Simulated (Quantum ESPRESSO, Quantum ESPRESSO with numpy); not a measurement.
## GaN (3C polytype, cell built by hand): Seebeck coefficient, 900 K against p-type doping, fitted and tested on a withheld row

System: GaN (3C polytype, cell built by hand), 1 Ga and 1 N in the cell, space group F-43m. Cell as run: a = 3.179, b = 3.179, c = 3.179 Å, angles 60.0, 60.0, 60.0°, 2 atoms. From the study “Band extrema and thermoelectric coefficients of GaN (3C polytype, cell built by hand)”.

Method: DFT PBEsol, scalar-relativistic, plane waves, GBRV ultrasoft pseudopotentials (Quantum ESPRESSO 7.5). Settings shared by all rows: cutoff 45 Ry. The valence top is 3-fold degenerate, so holes have several branches whose masses depend on direction. Spin–orbit coupling, left out here, would split a branch off, which lowers the hole density of states and the p-type Seebeck coefficient. Semilocal functionals usually give gaps that are too small, and light masses that are too light along with them. Spin–orbit coupling is left out, which can shift and split bands of the heavier elements. The cell was built by hand with ideal stacking and relaxed free-standing, without a substrate.

Mean of the diagonal.

The table, with one value held back:

| p-type doping (cm⁻³) | Seebeck coefficient, 900 K (μV/K) |
| --- | --- |
| 1.000e17 | 969.6 |
| 1.000e18 | 772.7 |
| 3.000e18 | 678.0 |
| 1.000e19 | 574.3 |
| 3.000e19 | 479.8 |
| 1.000e20 | ? |
| 3.000e20 | 283.9 |
| 1.000e21 | 187.1 |

Q: Fit the rows given and predict the Seebeck coefficient, 900 K at p-type doping = 1.000e20 cm⁻³.

**Law.** For a non-degenerate semiconductor the Seebeck coefficient moves by (k/e) ln 10 = 198 μV/K for each decade of carriers, a straight line in log10 n. Only rows with |S| over 200 μV/K (a picked bound, near the onset of degeneracy) and past any maximum of |S| are used. In symbols, S = c0 + c1 log10 n, with Seebeck coefficient, 900 K in μV/K.

**Fit.** Least squares on 6 rows: the means are 18.7385 for log10 n and 626.383 for the value; the sums about the means are Sxx = 7.27229 and Sxy = -1435.51. So c1 = Sxy/Sxx = -197.395 and c0 = 626.383 − c1 × 18.7385 = 4325.27.

| p-type doping (cm⁻³) | log10 n | computed | fit | computed − fit |
| --- | --- | --- | --- | --- |
| 1.000e17 | 17 | 969.6 | 969.56 | 0.04 |
| 1.000e18 | 18 | 772.7 | 772.16 | 0.54 |
| 3.000e18 | 18.477 | 678.0 | 678.00 | 0.00 |
| 1.000e19 | 19 | 574.3 | 574.77 | -0.47 |
| 3.000e19 | 19.477 | 479.8 | 480.61 | -0.81 |
| 3.000e20 | 20.477 | 283.9 | 283.21 | 0.69 |

The slope is -197 μV/K a decade, 99 % of the non-degenerate 198.

**Prediction.** At p-type doping = 1.000e20 cm⁻³, log10 n = 20, so the law predicts 377.37 μV/K. The computed value is 376.7 μV/K, 0.67 below the prediction (0.2 % of it). The row lies between fitted rows, so this is an interpolation. The miss is 1.3 times the rms residual of the fit, 0.52.

Measured cost of this study's runs, whether or not they are used above (Quantum ESPRESSO's pw.x, PBEsol, GaN, 2 atoms, cutoff 45 Ry), all on 4 MPI ranks of Arm Neoverse V2, shared host:

| run | k-mesh | dense mesh | runs | wall time |
| --- | --- | --- | --- | --- |
| SCF | 8×8×8 | – | 1 | 2.2 s |
| cell relaxation | 10×10×10 | – | 1 | 8.9 s |
| SCF | 10×10×10 | – | 1 | 3.1 s |
| states at fixed density | 18×18×18 | 18×18×18 | 1 | 6.3 s |
| bands at fixed density | – | – | 2 | 2.2 to 3.1 s each |

Each time is that of one step. Some steps read the files of earlier runs, which need not all be listed here.

[Hosts, paths, dates, database ids (printed as entryN), source tags and the programs' standing remarks are cut or masked in the printed files.]
